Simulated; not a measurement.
**Band gap of MoS2/WS2 (heterobilayer) from density functionals to GW**

Wanted: a ladder of band gaps for MoS2/WS2 (heterobilayer), from density functionals to G0W0.

Program: an electronic-structure code. Level of theory: density functionals, hybrids and G0W0, plane waves, PAW. Results are calculated unless marked as measured.

## 1. Starting point

The cell holds 6 atoms: 1 Mo, 4 S and 1 W. Cell: a = 3.116 Å, b = 3.116 Å, c = 41.200 Å, α = 90.0°, β = 90.0°, γ = 120.0°. Regions: layer 1 (MoS2), 3 atoms (1 Mo and 2 S); layer 2 (WS2), 3 atoms (1 W and 2 S). Vacuum lies along c.

The structure was relaxed with PBEsol-D3(BJ). The runs that relaxed it are not among those shown. Spin-orbit coupling is left out unless a step names it. The default PAW set here is soft_2. Its files were made with PBE. The Coulomb interaction is cut off across the vacuum.

## 2. PBEsol on the 9×9×1 mesh

Levels along a band path and on the mesh show where this functional puts the band edges.

This step: DFT, PBEsol, plane waves, PAW.

input.yaml reads:

```yaml
crystal:
  lattice:
    - [3.1162077438, 0.0, 0.0]
    - [-1.5581038719, 2.6987150696, 0.0]
    - [0.0, 0.0, 41.2]
  atoms:
    - { symbol: Mo, position: [0.3333333333, 0.6666666667, 0.428487749] }
    - { symbol: S, position: [0.6666666667, 0.3333333333, 0.4664047126] }
    - { symbol: S, position: [0.6666666667, 0.3333333333, 0.3905527484] }
    - { symbol: W, position: [0.6666666667, 0.3333333333, 0.5712390979] }
    - { symbol: S, position: [0.3333333333, 0.6666666667, 0.6094472516] }
    - { symbol: S, position: [0.3333333333, 0.6666666667, 0.5330444421] }
  periodic: [true, true, false]
kpoints:
  mp_grid: { grid: [9, 9, 1] }
  band_path:
    path:
      - [0, 0, 0]
      - [0.5, 0, 0]
      - [0.3333333333333, 0.3333333333333, 0]
      - [0, 0, 0]
    npoints: 10
hamiltonian:
  xc: pbesol
scf:
  occupations: { method: fermi_dirac, width: 0.02 }
  n_extra_bands: 6
output:
  eigenvalues: true
  write_density: true
  write_potential: true
  elf: true
  volumetric_format: npy
```

Command:

```console
$ dft run input.yaml --threads 3 --pin off --max-ram 92160MiB --backend cuda --events-out ev --progress --plain --runs-dir out --devices 1 --max-vram 13GiB  # rebuilt from the run's record
```

Numbers of over 12 decimals in the logs are rounded to 6 here.

What it wrote:

```text
scf.n_extra_bands = 6 over 26 filled bands (N_el = 52.0): the run solves 32 bands
GPUs: using 1 of 1 available (devices: 1).
Engine: dft, x86_64-unknown-linux-gnu
Pseudopotentials: kind: paw
Pseudopotential: Mo, paw, valence charge 14, recommended cutoff 420 eV (normal), Mo.paw
Pseudopotential: S, paw, valence charge 6, recommended cutoff 420 eV (normal), S.paw
Pseudopotential: W, paw, valence charge 14, recommended cutoff 420 eV (normal), W.paw
Functional definition: PBEsol
  exchange = pbesol_x
  correlation = pbesol_c
device memory: the entry about to start is reckoned to put 3.0 GiB on a device that reports 42.1 GiB free (of which the cap on the GPU budget leaves the run 13.0 GiB)
GPU FFT provider: cuFFT
GPU libraries: cuBLAS 13.8.2, cuFFT 12.4.0, cuSOLVER 12.3.4
Crystal: 6 atoms, lattice volume = 346.482 Å³
Basis set: ecut = 420 eV, 6725 PW (Γ)
Bands: 32, of which v1, the nominal top of the filled ones, is band 26 counted from 1 (25 counted from 0)
Symmetry: 6 space group operations
Space group: P3m1 (ITA 156), of the structure as read, at distance tolerance 7.0e-5 Å
k-points: 12 of 81 (time reversal used)
Non-local potential: Mo, projectors of the file, l = 0: 3, l = 1: 2, l = 2: 2, l = 3: 1
Non-local potential: S, projectors of the file, l = 0: 2, l = 1: 2, l = 2: 2
Non-local potential: W, projectors of the file, l = 0: 3, l = 1: 2, l = 2: 2, l = 3: 1
PAW form: soft (Blöchl's): semilocal exchange-correlation on the pseudo side does not see the compensation charge
PAW frozen core: Mo, regenerated for the run's functional, and the local potential with it (the file was generated under x = pbe(κ = 0.804, μ = 0.219515), c = pbe(β = 0.066725))
PAW frozen core: S, regenerated for the run's functional, and the local potential with it (the file was generated under x = pbe(κ = 0.804, μ = 0.219515), c = pbe(β = 0.066725))
PAW frozen core: W, regenerated for the run's functional, and the local potential with it (the file was generated under x = pbe(κ = 0.804, μ = 0.219515), c = pbe(β = 0.066725))
PAW one-centre angular grid: Mo, 590 points (default); XC on 64 Gauss nodes
PAW one-centre angular grid: S, 110 points (default); XC on 64 Gauss nodes
PAW one-centre angular grid: W, 590 points (default); XC on 64 Gauss nodes
Initial density: superposition of atomic densities (neutral atoms: chi_scale 0, normalization atom), corrected by the library's trained network
Initial wavefunctions: pseudopotential atomic-orbital guess
GPU buffer pool allocated for 165888 grid points (all kernels)
GPU transforms: local potential and band sums: pruned to the plane-wave sphere, on 24×24×288
Functional: x = pbesol(κ = 0.804, μ = 0.123457), c = pbesol(β = 0.046)
SCF iter   1: F=—  HF=-18699.179185 eV  |F-HF|=—  |Δ(HF+E_count)|=         —  Δρ=4.48e-3  dr2=1.42e-1  ethr=1.77e-3  ⟨swp⟩=16.7  Hψ=3226  notcnv=0
preconditioner: auto → Resta (q_TF=auto, 1.989 Å⁻¹)  ε∞=3.1  [insulator: Δε(μ)=1.159 eV  Ē_g=8.224 eV  σ=0.020 eV  W_gap=1.00  n_scr=26 (ndim 8)  ℏωp=12.0 eV  f_vac=0.692  D(μ)=0.00/eV (n_scr^D=0)  ε∞_Penn≈3.1  vacuum switching on, ρ_ref=4.9e-3 e/Å³]
SCF iter   2: F=—  HF=-18699.178178 eV  |F-HF|=—  |Δ(HF+E_count)|=   1.01e-3  Δρ=2.67e-3  dr2=8.09e-2  ethr=2.72e-4  ⟨swp⟩=4.8  Hψ=1033  notcnv=0  defer=24
SCF iter   3: F=—  HF=-18699.170114 eV  |F-HF|=—  |Δ(HF+E_count)|=   8.06e-3  Δρ=1.44e-3  dr2=4.42e-3  ethr=1.56e-4  ⟨swp⟩=3.8  Hψ=639  notcnv=0  defer=24
SCF iter   4: F=—  HF=-18699.172637 eV  |F-HF|=—  |Δ(HF+E_count)|=   2.52e-3  Δρ=7.28e-4  dr2=3.14e-3  ethr=8.49e-6  ⟨swp⟩=3.8  Hψ=911  notcnv=0  defer=24
SCF iter   5: F=—  HF=-18699.172854 eV  |F-HF|=—  |Δ(HF+E_count)|=   2.17e-4  Δρ=1.92e-4  dr2=3.40e-4  ethr=6.04e-6  ⟨swp⟩=2.5  Hψ=690  notcnv=0  defer=24
SCF iter   6: F=—  HF=-18699.172907 eV  |F-HF|=—  |Δ(HF+E_count)|=   5.26e-5  Δρ=9.36e-5  dr2=1.27e-4  ethr=6.53e-7  ⟨swp⟩=3.0  Hψ=709  notcnv=0  defer=24
SCF iter   7: F=—  HF=-18699.172878 eV  |F-HF|=—  |Δ(HF+E_count)|=   2.90e-5  Δρ=4.47e-5  dr2=2.36e-5  ethr=2.45e-7  ⟨swp⟩=2.8  Hψ=642  notcnv=0  defer=24
SCF iter   8: F=—  HF=-18699.173140 eV  |F-HF|=—  |Δ(HF+E_count)|=   2.63e-4  Δρ=2.28e-5  dr2=3.87e-6  ethr=4.55e-8  ⟨swp⟩=2.8  Hψ=679  notcnv=0  defer=24
SCF iter   9: F=—  HF=-18699.173140 eV  |F-HF|=—  |Δ(HF+E_count)|=   3.55e-8  Δρ=1.10e-5  dr2=7.96e-7  ethr=7.45e-9  ⟨swp⟩=3.4  Hψ=762  notcnv=0  defer=24
SCF iter  10: F=-18699.173140 eV  HF=-18699.173140 eV  |F-HF|=1.86e-8  |Δ(HF+E_count)|=   1.73e-7  Δρ=3.81e-6  dr2=8.95e-8  ethr=1.92e-10  ⟨swp⟩=12.1  Hψ=1991  notcnv=0
SCF 1 converged in 10 iterations: F = -18699.173140 eV  dr2 = 8.95e-8
[...]
device memory: the entry about to start is reckoned to put 3.9 GiB on a device that reports 42.0 GiB free (of which the cap on the GPU budget leaves the run 13.0 GiB)
NSCF: frozen V_eff on 31 k-points
WARN: The output density's exchange-correlation potential varies sharply where the density is thin. Do not read a vacuum level from v_tot or v_xc, or from such a field of the output density. On a cell that repeats whose density bears no net charge and no dipole along the vacuum's axis use v_es (v_loc + v_h of the components); under efield.dipole_correction with no amplitude use v_es + v_field, which holds any externa [...]
SCF converged after 10 iterations
Free energy (F): -18699.173140 eV
Harris-Foulkes:  -18699.173140 eV  (|F-HF|=1.86e-8)
Internal energy: -18699.173140 eV  (E = F + TS)
E sigma→0 (E₀):  -18699.173140 eV
Fermi energy:    -4.681164 eV
--- Per-component energies (eV) ---
  E_band       = -1200.540181
  E_kinetic    = 1326.842516
  E_local      = -196623.597868  (includes V_loc(G=0)·N_el)
  E_nonlocal   = 261.962543
  E_hartree    = 97474.066022
  E_xc         = -835.854768
  E_vxc        = -821.483596  (∫ρ·V_xc dr)
  E_paw        = -13916.623576  (= ΣΔE_a)
  E_vpaw       = -292.360593  (= ΣTr[D̂ρ^β])
  E_aug_tail   = -0.000034  (compensation charges beyond the density's cutoff)
  E_ewald      = 93613.353135
  E_core_change = 0.678889  (= ΣΔE_core)
  E_smearing   = -0.000000  (= −TS)
  E_closure    = 0.000000  (closes the sum)
  Σ components = -18699.173140   (vs F -18699.173140, Δ=0.00e0)
--- Band table (eV; the first three rows and the last of 12) ---
  k-point 0: bands = [... 22 lower, -7.2443, -7.2443, -6.2371, -5.2408, -2.9901, -2.9901, -2.7691, -2.7691, ... 2 higher]
  k-point 1: bands = [... 22 lower, -7.2089, -6.8013, -6.2593, -5.5930, -3.1965, -3.1491, -2.9896, -2.9443, ... 2 higher]
  k-point 2: bands = [... 22 lower, -7.4696, -7.0095, -6.6028, -6.4983, -3.7652, -3.3781, -3.2908, -3.0062, ... 2 higher]
  k-point 11: bands = [... 22 lower, -8.0960, -8.0924, -5.9686, -5.7265, -4.0228, -3.6676, -3.2119, -2.2905, ... 2 higher]
```

Run time: 13 s. Hardware: 1 × NVIDIA H100 80GB HBM3 (shared by 6 runs) with 3 threads of AMD EPYC 7R13 (Zen 3), shared host; peak memory 1 GiB; 8.1 s of CPU time.

Numbers from this step:

| Item | Value |
| --- | --- |
| filled bands | 26 |
| gap | 1.079 eV |
| valence top at | Γ |
| conduction bottom at | k = (0.167, 0.167, 0.000) |
| least direct gap | 1.704 eV |
| cell height | 41.2 Å |
| thickness between outer atoms | 9.018 Å |
| ionisation potential (top face) | 5.215 eV |
| electron affinity (top face) | 4.135 eV |

Over mesh and path the gap is 1.079 eV, from k = Γ to k = (0.167, 0.167, 0.000). The least direct gap found is 1.704 eV, at k = (0.333, 0.333, 0.000). On the 9×9×1 mesh alone the same run gives 1.169 eV, so that mesh misses an edge of PBEsol: 1.169 − 1.079 = +0.090 eV. The program's warnings for this run: xc potential rough in thin density.

## 3. PBEsol+SOC on the 9×9×1 mesh

This run has two-component orbitals with spin-orbit coupling.

This step: DFT, PBEsol with spin-orbit coupling, plane waves, PAW.

input.yaml, the sections that differ from step 2:

```yaml
kpoints:
  mp_grid: { grid: [9, 9, 1] }
  band_path:
    path:
      - [0.0, 0.0, 0.0]
      - [0.5, 0.0, 0.0]
      - [0.3333333333, 0.3333333333, 0.0]
      - [0.1666666667, 0.1666666667, 0.0]
    npoints: 1
scf:
  occupations: { method: fermi_dirac, width: 0.02 }
  n_extra_bands: 12
magnetization:
  noncollinear: true
  spin_orbit: true
output:
  eigenvalues: true
# crystal, hamiltonian: as in step 2
```

What it wrote:

```text
[...]
GPUs: using 1 of 1 available (devices: 1).
[...]
non-collinear run that drives no moment, with spin-orbit: no starting moment large enough to seed its density (crystal.atoms[].spin), no starting occupations that ask for one, no magnetisation constraint and no magnetic field, so the semilocal B_xc is pinned to zero
[...]
GPU FFT provider: cuFFT
GPU libraries: cuBLAS 13.8.2, cuFFT 12.4.0, cuSOLVER 12.3.4
Crystal: 6 atoms, lattice volume = 346.482 Å³
Basis set: ecut = 420 eV, 6725 PW (Γ)
Bands: 64, of which v1, the nominal top of the filled ones, is band 52 counted from 1 (51 counted from 0)
Symmetry: 6 space group operations + 6 with time reversal
[...]
k-points: 12 of 81 (time reversal used)
Projection manifold: j_resolved (fully-relativistic pseudo-atomic orbitals)
[...]
GPU buffer pool allocated for 165888 grid points (all kernels)
[...]
site 1: m = (+0.0000, +0.0000, +0.0000) μB, |m| = 0.0000 μB  (R = 0.98 Å)
  site 2: m = (+0.0000, +0.0000, +0.0000) μB, |m| = 0.0000 μB  (R = 0.98 Å)
  site 3: m = (+0.0000, +0.0000, +0.0000) μB, |m| = 0.0000 μB  (R = 0.99 Å)
  site 4: m = (+0.0000, +0.0000, +0.0000) μB, |m| = 0.0000 μB  (R = 0.99 Å)
  site 5: m = (+0.0000, +0.0000, +0.0000) μB, |m| = 0.0000 μB  (R = 0.99 Å)
Free energy (F): -18724.446991 eV
[...]
Internal energy: -18724.446991 eV  (E = F + TS)
E sigma→0 (E₀):  -18724.446991 eV
Fermi energy:    -4.681757 eV
[...]
--- Band table (eV; the first three rows and the last of 12) ---
  k-point 0: bands = [... 48 lower, -6.2140, -6.2140, -5.2277, -5.2277, -3.0297, -3.0297, -2.9540, -2.9540, ... 8 higher]
  k-point 1: bands = [... 48 lower, -6.2457, -6.2389, -5.5853, -5.5779, -3.2190, -3.1956, -3.1554, -3.1434, ... 8 higher]
  k-point 2: bands = [... 48 lower, -6.5948, -6.5913, -6.4824, -6.4779, -3.7847, -3.7616, -3.3934, -3.3765, ... 8 higher]
  k-point 11: bands = [... 48 lower, -6.0212, -5.9985, -5.8155, -5.5355, -4.0249, -4.0235, -3.7334, -3.6725, ... 8 higher]
[key lines of the parts left out:]
SCF converged after 13 iterations
Magnetization: |M| = 0.0000 μB,  M = (+0.0000, +0.0000, +0.0000) μB
```

It took 10 s on 1 × NVIDIA H100 80GB HBM3 (shared by 6 runs) with 3 threads; peak memory 1.1 GiB; 16 s of CPU time.

This step gave:

| Item | Value |
| --- | --- |
| gap | 1.038 eV |
| valence top at | Γ |
| conduction bottom at | k = (0.167, 0.167, 0.000) |
| least direct gap | 1.511 eV |
| cell height | 41.2 Å |
| thickness between outer atoms | 9.018 Å |
| ionisation potential (top face) | 5.201 eV |
| electron affinity (top face) | 4.163 eV |

Over mesh and listed points the gap is 1.038 eV, from k = Γ to k = (0.167, 0.167, 0.000). The least direct gap found is 1.511 eV, at k = (0.333, 0.333, 0.000). On the 9×9×1 mesh alone the same run gives 1.132 eV, so that mesh misses an edge of PBEsol+SOC: 1.132 − 1.038 = +0.094 eV. PBEsol+SOC against PBEsol: 1.038 − 1.079 = −0.041 eV, with the same mesh, set of files (read in its fully relativistic form for the spin-orbit run) and cutoff, and both edges at the same k points. The spin-orbit run sees mesh and listed points alone, so its gap is an upper bound: the coupling can move an edge off these points, the more so as this crystal has no centre of inversion, and the change over the zone, its sign included where it is small, is not known.

## 4. HSE06 on the 9×9×1 mesh

HSE06 mixes in a quarter of exact exchange at short range.

This step: DFT, HSE06, plane waves, PAW.

Changes to input.yaml since step 3:

```diff
@@ -23,9 +23,6 @@
 hamiltonian:
-  xc: pbesol
+  xc: hse06
 scf:
-  occupations: { method: fermi_dirac, width: 0.02 }
-  n_extra_bands: 12
-magnetization:
-  noncollinear: true
-  spin_orbit: true
+  occupations: { method: fixed }
+  n_extra_bands: 6
 output:
```

What it wrote:

```text
[...]
GPUs: using 1 of 1 available (devices: 1).
[...]
davidson cushion auto → on  (no smearing: the cushion is to keep the highest requested band from converging to the state above it; pin scf.eigensolver.cushion to override)
[...]
GPU FFT provider: cuFFT
GPU libraries: cuBLAS 13.8.2, cuFFT 12.4.0, cuSOLVER 12.3.4
Crystal: 6 atoms, lattice volume = 346.482 Å³
Basis set: ecut = 420 eV, 6725 PW (Γ)
[...]
k-point 0: bands = [... 22 lower, -7.8223, -7.8223, -6.6805, -5.6212, -2.6483, -2.6483, -2.4438, -2.4438, ... 2 higher]
  k-point 1: bands = [... 22 lower, -7.8324, -7.4273, -6.7221, -6.0060, -2.8894, -2.8115, -2.6978, -2.6304, ... 2 higher]
  k-point 2: bands = [... 22 lower, -8.1641, -7.6775, -7.1173, -6.9832, -3.5127, -3.1238, -2.9933, -2.7099, ... 2 higher]
  k-point 11: bands = [... 22 lower, -8.9078, -8.8975, -6.3493, -6.0774, -3.9161, -3.4901, -2.8043, -1.8117, ... 2 higher]
  the weakly bound empty levels are not read free of the cell's end (exact_exchange)
[key lines of the parts left out:]
Free energy (F): -18959.159573 eV
Fermi energy:    -5.621198 eV
```

Wall time 54 s (1 × NVIDIA H100 80GB HBM3 (shared by 6 runs) with 3 threads); peak memory 1.9 GiB; 71 s of CPU time.

Numbers from this step:

| Quantity | Value |
| --- | --- |
| gap | 1.679 eV |
| valence top at | Γ |
| conduction bottom at | k = (0.167, 0.167, 0.000) |
| least direct gap | 2.161 eV |
| ionisation potential (top face) | 5.600 eV |
| electron affinity (top face) | 3.921 eV |
| exact-exchange fraction | 0.25 |

Over mesh and listed points the gap is 1.679 eV, from k = Γ to k = (0.167, 0.167, 0.000). The least direct gap found is 2.161 eV, at k = (0.333, 0.333, 0.000). On the 9×9×1 mesh alone the same run gives 1.705 eV, so that mesh misses an edge of HSE06: 1.705 − 1.679 = +0.026 eV. HSE06 against PBEsol: 1.679 − 1.079 = +0.600 eV, with the same mesh, files and cutoff, and both edges at the same k points.

## 5. G0W0@PBEsol, 9×9×1 mesh, 671 empty bands, screening to 90 eV

G0W0 replaces the xc potential by a self-energy built once from the orbitals of the start. Levels are corrected in the window of bands that the input names, at points of the mesh.

This step: G0W0 on PBEsol, plane waves, PAW.

Changes to input.yaml since step 4:

```diff
@@ -15,15 +15,12 @@
   mp_grid: { grid: [9, 9, 1] }
-  band_path:
-    path:
-      - [0.0, 0.0, 0.0]
-      - [0.5, 0.0, 0.0]
-      - [0.3333333333, 0.3333333333, 0.0]
-      - [0.1666666667, 0.1666666667, 0.0]
-    npoints: 1
 hamiltonian:
-  xc: hse06
+  xc: pbesol
 scf:
   occupations: { method: fixed }
-  n_extra_bands: 6
-output:
-  eigenvalues: true
+  convergence: { dr2_threshold: 1.0e-10 }
+gw:
+  n_empty_bands: 671
+  ecut_chi: 90.0
+  qp_bands: [v2, c2]
+  qp_kpoints: band_edges
+  screening: { model: contour_deformation }
```

What it wrote:

```text
GPUs: using 1 of 1 available (devices: 1).
[...]
GPU FFT provider: cuFFT
GPU libraries: cuBLAS 13.8.2, cuFFT 12.4.0, cuSOLVER 12.3.4
Crystal: 6 atoms, lattice volume = 346.482 Å³
Basis set: ecut = 420 eV, 6725 PW (Γ)
Bands: 32, of which v1, the nominal top of the filled ones, is band 26 counted from 1 (25 counted from 0)
Symmetry: 6 space group operations
[...]
k-points: 12 of 81 (time reversal used)
[...]
2    28     -3.3773   -14.3878    -3.9456   -18.9422  0.7295    -2.7594    -2.7686  root
[...]
11    25     -5.9679   -19.0153     0.4633   -18.6086  0.7381    -5.9113    -5.9113  root
    11    26     -5.7259   -18.9325     0.4492   -18.4207  0.7498    -5.7885    -5.7884  root
    11    27     -4.0221   -16.1724    -3.7836   -20.6762  0.7325    -3.2913    -3.3019  root
    11    28     -3.6671   -15.8619    -3.6991   -20.1497  0.7521    -3.0721    -3.0783  root
[key lines of the parts left out:]
SCF converged after 15 iterations
Free energy (F): -18699.173140 eV
Fermi energy:    -5.240111 eV
```

The job ended after 3.4 min (1 × NVIDIA H100 80GB HBM3 (shared by 6 runs) with 3 threads; peak memory 3.2 GiB).

Numbers from this step:

| Quantity | Value |
| --- | --- |
| bands summed | 697 |
| plane waves in the screening matrix | 717 |
| G0W0 gap over the corrected points | 1.817 eV |
| k of the valence top | 0, 0, 0 |
| k of the conduction bottom | 0.1111, 0.2222, 0 |
| starting gap on the mesh | 1.169 eV |
| Z at the valence top | 0.7461 |
| Z at the conduction bottom | 0.7465 |
| least direct G0W0 gap over the corrected points | 2.486 eV |

Over 10 of 12 irreducible mesh points the G0W0 gap is 1.817 eV, from k = Γ to k = (0.111, 0.222, 0.000). The PBEsol gap of this run on the mesh is 1.169 eV. The two states that bound the G0W0 gap lie that far apart at the start, so the correction of the gap is 1.817 − 1.169 = +0.648 eV. The program's warnings for this run: eigensolver not converged.

(Part 1 of 2 ends here.)

[Paths, hosts, dates, memory and timing lines, banners, echoed tables and standing remarks are left out of the program output.]

[Logs are printed without paths, hosts, clocks, repeated set-up lines and the standing remarks that a program may print on its own settings, such as how far it seeks lower states.]

[Runs of the session that timed out or met a known fault of the program may be left out.]

[Cells called generated may have been cut or substituted from an entry of the Crystallography Open Database or the Materials Project.]

[Hosts, paths, dates, database ids (printed as entryN), source tags and the programs' standing remarks are cut or masked in the printed files.]
